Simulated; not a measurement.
# Cd chain started as a dimerised line: period, moment and channels by functional, part 2 of 4

Aim: how far do the period, the moment and the conductance of the Cd chain started as a dimerised line depend on the functional, the datasets and spin-orbit coupling, and at what cost?

DFT PBE, plane waves, PAW; relaxation of a chain's period (the session's first sound run).

So far. Step 2 (Relaxation of atoms and period, level PBE, cutoff 420 …): The cell's length comes to 6.515 Å with no moment. The two atoms stand evenly on a line, so the true period is half of it. That is +19 % against the start, more than a small adjustment.

## Step 3: The wire at its relaxed period, level PBE, cutoff 420 eV

This step: DFT PBE, plane waves, PAW; channels and complex bands of a perfect chain.

At the relaxed period the Bloch states of the perfect chain are found at each energy: those that move forward count the open channels, and those that decay describe how a disturbance dies away inside the wire itself. An energy step of 0.035 eV is under the 0.039 eV that the program asks for its thermal average at 300 K.

input.yaml reads:

```yaml
crystal:
  lattice:
    - [7.5, 0.0, 0.0]
    - [0.0, 7.5, 0.0]
    - [0.0, 0.0, 6.5154171343]
  atoms:
    - { symbol: Cd, position: [0.5, 0.5, 0.97498068] }
    - { symbol: Cd, position: [0.5, 0.5, 0.47501932] }
kpoints:
  mp_grid: { grid: [1, 1, 13] }
  band_path: { path: ["Γ", Z], npoints: 60 }
scf:
  occupations: { method: fermi_dirac, width: 0.05 }
hamiltonian:
  xc: pbe
output:
  transmission:
    e_range: [-2, 2]
    de: 0.035
    kmesh: [1, 1]
    reduced_basis: true
    leads: [[0, 0]]
  dos: { projected: true, e_range: [-6, 4] }
  write_potential: true
  write_density: true
  volumetric_format: npy
  elf: true
```

Started as:

```
dft run input.yaml --threads 4 --pin off --max-ram 8192MiB --backend cpu --events-out ev --progress --plain --runs-dir out
```

Numbers of over 12 decimals in the logs are rounded to 6 here.

The log of the run:

```text
[...]
Crystal: 2 atoms, lattice volume = 366.492 Å³
Basis set: ecut = 420 eV, 7133 PW (Γ)
Bands: 24, of which v1, the nominal top of the filled ones, is band 20 counted from 1 (19 counted from 0)
Symmetry: 16 space group operations
[...]
k-points: 7 of 13
[...]
SCF iter   1: F=—  HF=-16507.660450 eV  |F-HF|=—  |Δ(HF+E_count)|=         —  Δρ=4.38e-4  dr2=9.71e-4  ethr=1.77e-3  ⟨swp⟩=6.4  Hψ=699  notcnv=0
[...]
SCF iter   6: F=-16507.662806 eV  HF=-16507.662806 eV  |F-HF|=4.58e-9  |Δ(HF+E_count)|=   2.10e-7  Δρ=1.97e-6  dr2=1.72e-8  ethr=2.50e-10  ⟨swp⟩=2.7  Hψ=526  notcnv=0
SCF 1 converged in 6 iterations: F = -16507.662806 eV  dr2 = 1.72e-8
[...]
NSCF: frozen V_eff on 61 k-points
transmission: 9 of 54 steps passed
transmission: 18 of 54 steps passed
[...]
transmission: 54 of 54 steps passed
WARN: The output density's exchange-correlation potential varies sharply where the density is thin. Do not read a vacuum level from v_tot or v_xc, or from such a field of the output density. On a cell that repeats whose density bears no net charge and no dipole along the vacuum's axis use v_es (v_loc + v_h of the components); under efield.dipole_correction with no amplitude use v_es + v_field, which holds any externa [...]
Second SCF, for the conductance: iteration 1, dr2 2.362e-7 eV
Second SCF, for the conductance: iteration 2, dr2 6.948e-8 eV
Second SCF, for the conductance: iteration 3, dr2 5.114e-9 eV
transmission: 9 of 54 steps passed
transmission: 18 of 54 steps passed
[...]
transmission: 54 of 54 steps passed
SCF converged after 6 iterations
Free energy (F): -16507.662806 eV
[...]
Internal energy: -16507.662798 eV  (E = F + TS)
E sigma→0 (E₀):  -16507.662802 eV
Entropy (-TS):   -0.000008 eV (-0.004 meV/atom)
Fermi energy:    -0.993249 eV
[...]
--- Band table (eV; the first three rows and the last of 7) ---
  k-point 0: bands = [... 16 lower, -9.4775, -9.3308, -4.8478, -1.4890, -0.4977, 0.2126, 0.2126, 1.5742]
  k-point 1: bands = [... 16 lower, -9.4818, -9.3398, -4.8279, -1.7639, -0.1727, 0.2365, 0.2365, 1.5946]
  k-point 2: bands = [... 16 lower, -9.4945, -9.3665, -4.7679, -2.2314, 0.3079, 0.3079, 0.4449, 1.6560]
  k-point 6: bands = [... 16 lower, -9.6053, -9.6053, -4.1039, -3.8238, 1.0429, 1.0429, 1.3275, 1.3275]
--- Transmission ---
  basis      : 497 plane waves across, 9 finite elements along
  points     : 1, standing for a mesh of 1 x 1
  filling    : by a second SCF (3 iterations) under fermi_dirac of width 0.025852 eV on a mesh of 1 x 1 x 43, whose Fermi level is -0.992471 eV
  energies   : 115 from -2.000000 to 1.990000 eV about the Fermi level, 0.035000 eV apart; the leads are filled to 0.000000 eV, and channels, transmission and decay are at -0.005000 eV
  crystal 0  : Cd2, at the sites [0, 0], period 6.5154 Å: whole cells are its period
    offset         : up to 0.0000 Å between an atom of the period and one for which it stands
    filled         : 0.0 meV over the level at which it is neutral
    channels       : 0.000000e0 a spin
    conductance    : 1.2996e6 S/m² at 300 K; may be off by some 0.4 % by where its bands' edges are placed, 0.0 % from the distance to neutral
    slowest decay  : 0.0590 /Å at (0.0000, 0.0000)
```

Wall time 33 s (4 threads of Arm Neoverse V2, shared host); peak memory 0.65 GiB.

Numbers from this step:

```
channels at the energy nearest the Fermi level, one spin        : 0
conductance of the lead as this run defines it                  : 9.43e-9 G₀
slowest decay in the lead at the energy nearest the Fermi level : 0.059 Å⁻¹
band gap                                                        : 0.9913 eV
```

Table of open channels of the lead, one spin by energy, zero at the Fermi level:

| energy (eV) | open channels of the lead, one spin |
| --- | --- |
| -2.000 | 1 |
| -1.895 | 1 |
| -1.790 | 1 |
| -1.685 | 1 |
| -1.615 | 1 |
| -1.510 | 1 |
| -1.405 | 1 |
| -1.300 | 1 |
| -1.195 | 1 |
| -1.090 | 1 |
| -0.985 | 1 |
| -0.915 | 1 |
| -0.810 | 1 |
| -0.705 | 1 |
| -0.600 | 1 |
| -0.495 | 0 |
| -0.390 | 0 |
| -0.285 | 0 |
| -0.215 | 0 |
| -0.110 | 0 |
| -0.005 | 0 |
| 0.100 | 0 |
| 0.205 | 0 |
| 0.310 | 0 |
| 0.415 | 0 |
| 0.485 | 0 |
| 0.590 | 1 |
| 0.695 | 1 |
| 0.800 | 1 |
| 0.905 | 1 |
| 1.010 | 1 |
| 1.115 | 1 |
| 1.185 | 1 |
| 1.290 | 3 |
| 1.395 | 3 |
| 1.500 | 3 |
| 1.605 | 3 |
| 1.710 | 3 |
| 1.815 | 3 |
| 1.885 | 3 |

The slowest values at each energy, most degenerate partners merged, listed up to 1.5 1/Å. Table of Im kz of the slowest decaying states by energy, zero at the Fermi level:

| energy (eV) | decay 1 (Å⁻¹) | decay 2 (Å⁻¹) | decay 3 (Å⁻¹) | decay 4 (Å⁻¹) |
| --- | --- | --- | --- | --- |
| -2.000 | 0.791 | 1.12 | 1.26 | 1.30 |
| -1.790 | 0.770 | 1.10 | 1.23 | 1.30 |
| -1.615 | 0.751 | 1.07 | 1.21 | 1.31 |
| -1.405 | 0.727 | 1.05 | 1.19 | 1.30 |
| -1.195 | 0.702 | 1.02 | 1.16 | 1.29 |
| -0.985 | 0.674 | 0.987 | 1.14 | 1.27 |
| -0.810 | 0.650 | 0.962 | 1.12 | 1.25 |
| -0.600 | 0.618 | 0.931 | 1.09 | 1.23 |
| -0.390 | 0.0375 | 0.584 | 0.899 | 1.07 |
| -0.215 | 0.0540 | 0.554 | 0.872 | 1.04 |
| -0.005 | 0.0590 | 0.514 | 0.838 | 1.01 |
| 0.205 | 0.0530 | 0.469 | 0.802 | 0.986 |
| 0.415 | 0.0313 | 0.419 | 0.765 | 0.957 |
| 0.590 | 0.371 | 0.733 | 0.932 | 1.12 |
| 0.800 | 0.303 | 0.693 | 0.901 | 1.10 |
| 1.010 | 0.211 | 0.650 | 0.869 | 1.08 |
| 1.185 | 0.0678 | 0.612 | 0.841 | 1.06 |
| 1.395 | 0.563 | 0.807 | 1.04 | 1.11 |
| 1.605 | 0.510 | 0.771 | 1.02 | 1.08 |
| 1.815 | 0.451 | 0.733 | 0.991 | 1.05 |

Electronic bands along the path, in eV, zero at the Fermi level:

| point | band 19 | band 20 | band 21 | band 22 | band 23 | band 24 |
| --- | --- | --- | --- | --- | --- | --- |
| Γ | -3.85 | -0.50 | 0.50 | 1.21 | 1.21 | 2.57 |
| halfway | -3.64 | -1.81 | 1.46 | 1.46 | 2.34 | 2.78 |
| Z | -2.98 | -2.98 | 2.17 | 2.17 | 2.17 | 2.17 |

The electronic bands as a text plot (rows in eV, shown from -3.9 to 2.2 only):

```
    2.0 |                       ++++                     ++++++++
    1.8 |                    +++                +++++++++
    1.5 |                 +++      +++++++++++++
    1.3 |++++++++++++++++++++++++++
    1.0 |          ++++
    0.8 |      ++++
    0.5 |++++++
    0.3 |
    0.0 |
   -0.2 |
   -0.5 |****
   -0.7 |    ******
   -1.0 |          ****
   -1.2 |              *****
   -1.5 |                   *****
   -1.7 |                        ****
   -2.0 |                            ******
   -2.2 |                                  ******
   -2.5 |                                        *****
   -2.7 |                                             *******
   -3.0 |                                                    ****
   -3.2 |                                          **********
   -3.5 |                              ************
   -3.7 |******************************
         Γ                                                      Z
```

Electrostatic potential energy in the ca plane at fractional y = 0.500, with atoms of Cd within 0.2 Å of it. With pseudopotentials it is smooth inside the atoms' cores, unlike the true potential.

Ten even steps from '0' (-29 eV) to '9' (2 eV), each cell a mean:
```
999999999999999999
999999999999999999
999999999999999999
999999999999999999
999999999999999999
999999999999999999
789999987789999987
368999743358999753
026898410026998410
015898300014897300
015898300015898300
147998621137998621
678999876678999876
899999998899999998
999999999999999999
999999999999999999
999999999999999999
999999999999999999
999999999999999999
999999999999999999
```
Columns run along c (6.5 Å; values clipped at the 3rd and 97th percentile), rows up along a (7.5 Å). Atoms in or near the plane, at fractional coordinates: Cd at (0.97, 0.50), Cd at (0.48, 0.50).

ELF in the ca plane at fractional y = 0.500, with atoms of Cd within 0.2 Å of it. It is the smooth field of the valence electrons, not physical close to the nuclei.

Ten even steps from '0' (0.00) to '9' (0.86), each cell a mean:
```
000000000000000000
100000001100000001
210000012210000012
321000123321000123
432101234432001234
333112333333112333
333222333333222333
432223234432223234
643222356642222356
953232469953232469
753232368753232368
532222345532322345
323223333323223333
333212333333212333
332111333332111333
331000233331000233
210000122210000123
100000011100000011
000000000000000000
000000000000000000
```
Columns run along c (6.5 Å), rows up along a (7.5 Å). Atoms in or near the plane, at fractional coordinates: Cd at (0.97, 0.50), Cd at (0.48, 0.50).

Valence density in the ca plane at fractional y = 0.500, with atoms of Cd within 0.2 Å of it. It is the smooth field of the valence electrons, not physical close to the nuclei.

Ten steps, logarithmic in the rise over the least value, from '_' (0 e/Å³) to '@' (22 e/Å³), each cell a mean:
```
____________________________________
____________________________________
____________________________________
____________________________________
____________________________________
____________________________________
....__________........__________....
==::..______..--====::..______..--==
##++::..__..--**%%##++::..__..--**%%
@@##--......==%%@@@@##--......==%%@@
%%**--..__..==##@@%%**::..__..==##@@
**==..____..::==****==..____..::==**
::..________..::::::..________..::::
____________________________________
____________________________________
____________________________________
____________________________________
____________________________________
____________________________________
____________________________________
```
Columns run along c (6.5 Å), rows up along a (7.5 Å). Atoms in or near the plane, at fractional coordinates: Cd at (0.97, 0.50), Cd at (0.48, 0.50).

By hand: a barrier of this wire, of length L, would pass T ∝ exp(−2κL) at this energy; with κ = 0.059 Å⁻¹ one decade takes ln 10 / (2κ) = 19.5 Å.

At the computed energy nearest the Fermi level there are 0 channels a spin, and the thermal average gives 9.4e-9 G₀; the gap is 0.99 eV.

## Step 4: Relaxation of atoms and period

This step: DFT PBEsol, plane waves, PAW; relaxation of a chain's period.

The relaxation is repeated under another functional. PBEsol weakens PBE's gradient terms and usually lands between LDA and PBE.

input.yaml reads:

```yaml
crystal:
  lattice:
    - [7.5, 0.0, 0.0]
    - [0.0, 7.5, 0.0]
    - [0.0, 0.0, 5.472]
  atoms:
    - { symbol: Cd, position: [0.5, 0.5, 0.0], spin: 0.5 }
    - { symbol: Cd, position: [0.5, 0.5, 0.45], spin: 0.5 }
magnetization:
  spin_polarized: true
kpoints:
  mp_grid: { grid: [1, 1, 15] }
scf:
  occupations: { method: fermi_dirac, width: 0.05 }
hamiltonian:
  xc: pbesol
relax:
  cell: { fix: [a, b, alpha, beta, gamma] }
  max_steps: 60
```

The log of the run:

```text
[...]
Crystal: 2 atoms, lattice volume = 307.800 Å³
Basis set: ecut = 420 eV, 6059 PW (Γ), exchange–correlation on 108×108×80 points (8 copies of the dense FFT grid, shifted against one another)
Bands: 25, of which v1, the nominal top of the filled ones, is band 20 counted from 1 (19 counted from 0)
Symmetry: 16 space group operations
[...]
0.000000      -0.135256       0.000000
        0.000000       0.000000       0.024803
  P = ⅓ Tr σ = -0.0819 GPa (-0.819 kbar)
--- Relaxed structure (5 steps of the walk, 5 accepted, 1 SCFs on fresh bases) ---
[...]
cell:  # Å, volume = 319.3701 Å³
    - [7.5, 0.0, 0.0]
    - [0.0, 7.5, 0.0]
    - [0.0, 0.0, 5.677691]
  atoms:
    - { symbol: Cd, position: [0.5, 0.5, -0.025036] }
    - { symbol: Cd, position: [0.5, 0.5, 0.475036] }
[key lines of the parts left out:]
SCF converged after 5 iterations
Magnetization: -0.0000 μB (20.0000 up, 20.0000 down)
Free energy (F): -16366.192040 eV
Fermi energy:    -0.025502 eV
```

Wall time 11 s (4 threads); peak memory 0.59 GiB.

The steps of the relaxation:

| step | energy less that of the first step (eV) | largest force component (eV/Å) | pressure (GPa) | volume (Å³) |
| --- | --- | --- | --- | --- |
| 1 | 0.0000 | 2.7663 | 0.70 | 307.80 |
| 2 | -0.2352 | 1.2926 | 0.53 | 302.57 |
| 3 | -0.3772 | 0.1830 | 0.04 | 314.50 |
| 4 | -0.3823 | 0.0935 | -0.01 | 316.38 |
| 5 | -0.3851 | 0.0025 | -0.08 | 319.37 |
| 6* | -0.3855 | 0.0025 | -0.08 | 319.37 |

Relaxation steps marked * repeat the geometry before them on a plane-wave basis chosen anew for their cell, so energy and pressure can jump there.

The run keeps the 16 symmetry operations that it works with, so distortions that break them were not tested.

| cell as run | before | after | change |
| --- | --- | --- | --- |
| c (Å) | 5.472 | 5.678 | +3.8 % |

The atoms that moved most (Å, along periodic axes as changes of fractional coordinates times the final cell, across vacuum about the mean position):

| atom | dx | dy | dz | length |
| --- | --- | --- | --- | --- |
| Cd1 | 0.000 | 0.000 | -0.142 | 0.142 |
| Cd2 | 0.000 | 0.000 | 0.142 | 0.142 |

Final coordinates:

```cif
data_structure
_symmetry_space_group_name_H-M 'P 1'
_symmetry_Int_Tables_number 1
_cell_length_a 7.5000
_cell_length_b 7.5000
_cell_length_c 5.6777
_cell_angle_alpha 90.000
_cell_angle_beta 90.000
_cell_angle_gamma 90.000
_cell_volume 319.37
loop_
_atom_site_label
_atom_site_type_symbol
_atom_site_fract_x
_atom_site_fract_y
_atom_site_fract_z
_atom_site_occupancy
Cd1 Cd 0.50000 0.50000 0.97496 1
Cd2 Cd 0.50000 0.50000 0.47504 1
```

The cell's length comes to 5.678 Å, -12.9 % against the first run, with no moment. The two atoms stand evenly on a line, so the true period is half of it.

## Step 5: Bands of the perfect wire, level PBEsol, cutoff 420 eV

This step: DFT PBEsol, plane waves, PAW; channels and complex bands of a perfect chain.

The channels are counted again under PBEsol, at the period that it gave.

input.yaml reads:

```yaml
crystal:
  lattice:
    - [7.5, 0.0, 0.0]
    - [0.0, 7.5, 0.0]
    - [0.0, 0.0, 5.6776910184]
  atoms:
    - { symbol: Cd, position: [0.5, 0.5, 0.974964122] }
    - { symbol: Cd, position: [0.5, 0.5, 0.475035878] }
kpoints:
  mp_grid: { grid: [1, 1, 15] }
  band_path: { path: ["Γ", Z], npoints: 60 }
scf:
  occupations: { method: fermi_dirac, width: 0.05 }
hamiltonian:
  xc: pbesol
output:
  transmission:
    e_range: [-2, 2]
    de: 0.035
    kmesh: [1, 1]
    reduced_basis: true
    leads: [[0, 0]]
  dos: { projected: true, e_range: [-6, 4] }
```

The log of the run:

```text
[...]
Crystal: 2 atoms, lattice volume = 319.370 Å³
Basis set: ecut = 420 eV, 6243 PW (Γ)
Bands: 24, of which v1, the nominal top of the filled ones, is band 20 counted from 1 (19 counted from 0)
Symmetry: 16 space group operations
[...]
k-points: 8 of 15
[...]
k-point 7: bands = [... 16 lower, -9.3068, -9.3068, -4.0837, -3.7626, 1.3980, 1.3980, 1.7472, 1.7472]
--- Transmission ---
  basis      : 497 plane waves across, 7 finite elements along
  points     : 1, standing for a mesh of 1 x 1
[...]
crystal 0  : Cd2, at the sites [0, 0], period 5.6777 Å: whole cells are its period
[...]
filled         : 0.1 meV over the level at which it is neutral
    channels       : 0.000000e0 a spin
[...]
slowest decay  : 0.0196 /Å at (0.0000, 0.0000)
[key lines of the parts left out:]
SCF converged after 7 iterations
Free energy (F): -16366.192097 eV
Fermi energy:    -0.025502 eV
```

It took 26 s on 4 threads; peak memory 0.67 GiB.

At the computed energy nearest the Fermi level there are 0 channels a spin, and the thermal average gives 0.00756 G₀; the gap is 0.33 eV.

## Step 6: Relaxing the period, cutoff 500 eV

This step: DFT r2SCAN, plane waves, PAW; relaxation of a chain's period.

The relaxation is repeated under another functional. r2SCAN also reads the kinetic-energy density; it often gives larger moments and wider gaps than PBE, at a higher cost. Against the first PBE run of this kind, the cutoff is 500 eV against 420.

input.yaml reads:

```yaml
crystal:
  lattice:
    - [7.5, 0.0, 0.0]
    - [0.0, 7.5, 0.0]
    - [0.0, 0.0, 5.472]
  atoms:
    - { symbol: Cd, position: [0.5, 0.5, 0.0], spin: 0.5 }
    - { symbol: Cd, position: [0.5, 0.5, 0.45], spin: 0.5 }
magnetization:
  spin_polarized: true
kpoints:
  mp_grid: { grid: [1, 1, 15] }
scf:
  occupations: { method: fermi_dirac, width: 0.05 }
hamiltonian:
  xc: r2scan
relax:
  cell: { fix: [a, b, alpha, beta, gamma] }
  max_steps: 60
```

The log of the run:

```text
[...]
Crystal: 2 atoms, lattice volume = 307.800 Å³
Basis set: ecut = 500 eV, 7819 PW (Γ), exchange–correlation on 240×240×160 points (64 copies of the dense FFT grid, shifted against one another)
Bands: 25, of which v1, the nominal top of the filled ones, is band 20 counted from 1 (19 counted from 0)
Symmetry: 16 space group operations
[...]
0.000000      -0.145036       0.000000
        0.000000       0.000000       0.023829
  P = ⅓ Tr σ = -0.0887 GPa (-0.887 kbar)
--- Relaxed structure (5 steps of the walk, 5 accepted, 1 SCFs on fresh bases) ---
[...]
cell:  # Å, volume = 320.9045 Å³
    - [7.5, 0.0, 0.0]
    - [0.0, 7.5, 0.0]
    - [0.0, 0.0, 5.704968]
  atoms:
    - { symbol: Cd, position: [0.5, 0.5, -0.025026] }
    - { symbol: Cd, position: [0.5, 0.5, 0.475026] }
[key lines of the parts left out:]
SCF converged after 7 iterations
Magnetization: -0.0000 μB (20.0000 up, 20.0000 down)
Free energy (F): -16534.577513 eV
Fermi energy:    0.019432 eV
```

Wall time 39 s (4 threads); peak memory 1.2 GiB; 2.5 min of CPU time.

Step by step:

| step | energy less that of the first step (eV) | largest force component (eV/Å) | pressure (GPa) | volume (Å³) |
| --- | --- | --- | --- | --- |
| 1 | 0.0000 | 2.9179 | 0.81 | 307.80 |
| 2 | -0.2752 | 1.2340 | 0.54 | 304.95 |
| 3 | -0.4123 | 0.1291 | 0.05 | 315.80 |
| 4 | -0.4174 | 0.0731 | -0.02 | 318.03 |
| 5 | -0.4198 | 0.0018 | -0.09 | 320.90 |
| 6* | -0.4212 | 0.0018 | -0.09 | 320.90 |

Relaxation steps marked * repeat the geometry before them on a plane-wave basis chosen anew for their cell, so energy and pressure can jump there.

The run keeps the 16 symmetry operations that it works with, so distortions that break them were not tested.

| cell as run | before | after | change |
| --- | --- | --- | --- |
| c (Å) | 5.472 | 5.705 | +4.3 % |

The atoms that moved most (Å, along periodic axes as changes of fractional coordinates times the final cell, across vacuum about the mean position):

| atom | dx | dy | dz | length |
| --- | --- | --- | --- | --- |
| Cd1 | 0.000 | 0.000 | -0.143 | 0.143 |
| Cd2 | 0.000 | 0.000 | 0.143 | 0.143 |

Final coordinates:

```
Cd
1.0
     7.50000    0.00000    0.00000
     0.00000    7.50000    0.00000
     0.00000    0.00000    5.70497
Cd
2
Direct
  0.50000 0.50000 0.97497
  0.50000 0.50000 0.47503
```

The cell's length comes to 5.705 Å, -12.4 % against the first run, with no moment. The two atoms stand evenly on a line, so the true period is half of it.

(Continued in part 3 of 4.)

[Logs are printed without paths, hosts, clocks, repeated set-up lines and the standing remarks that a program may print on its own settings, such as how far it seeks lower states.]

[Hosts, paths, dates, database ids (printed as entryN), source tags and the programs' standing remarks are cut or masked in the printed files.]
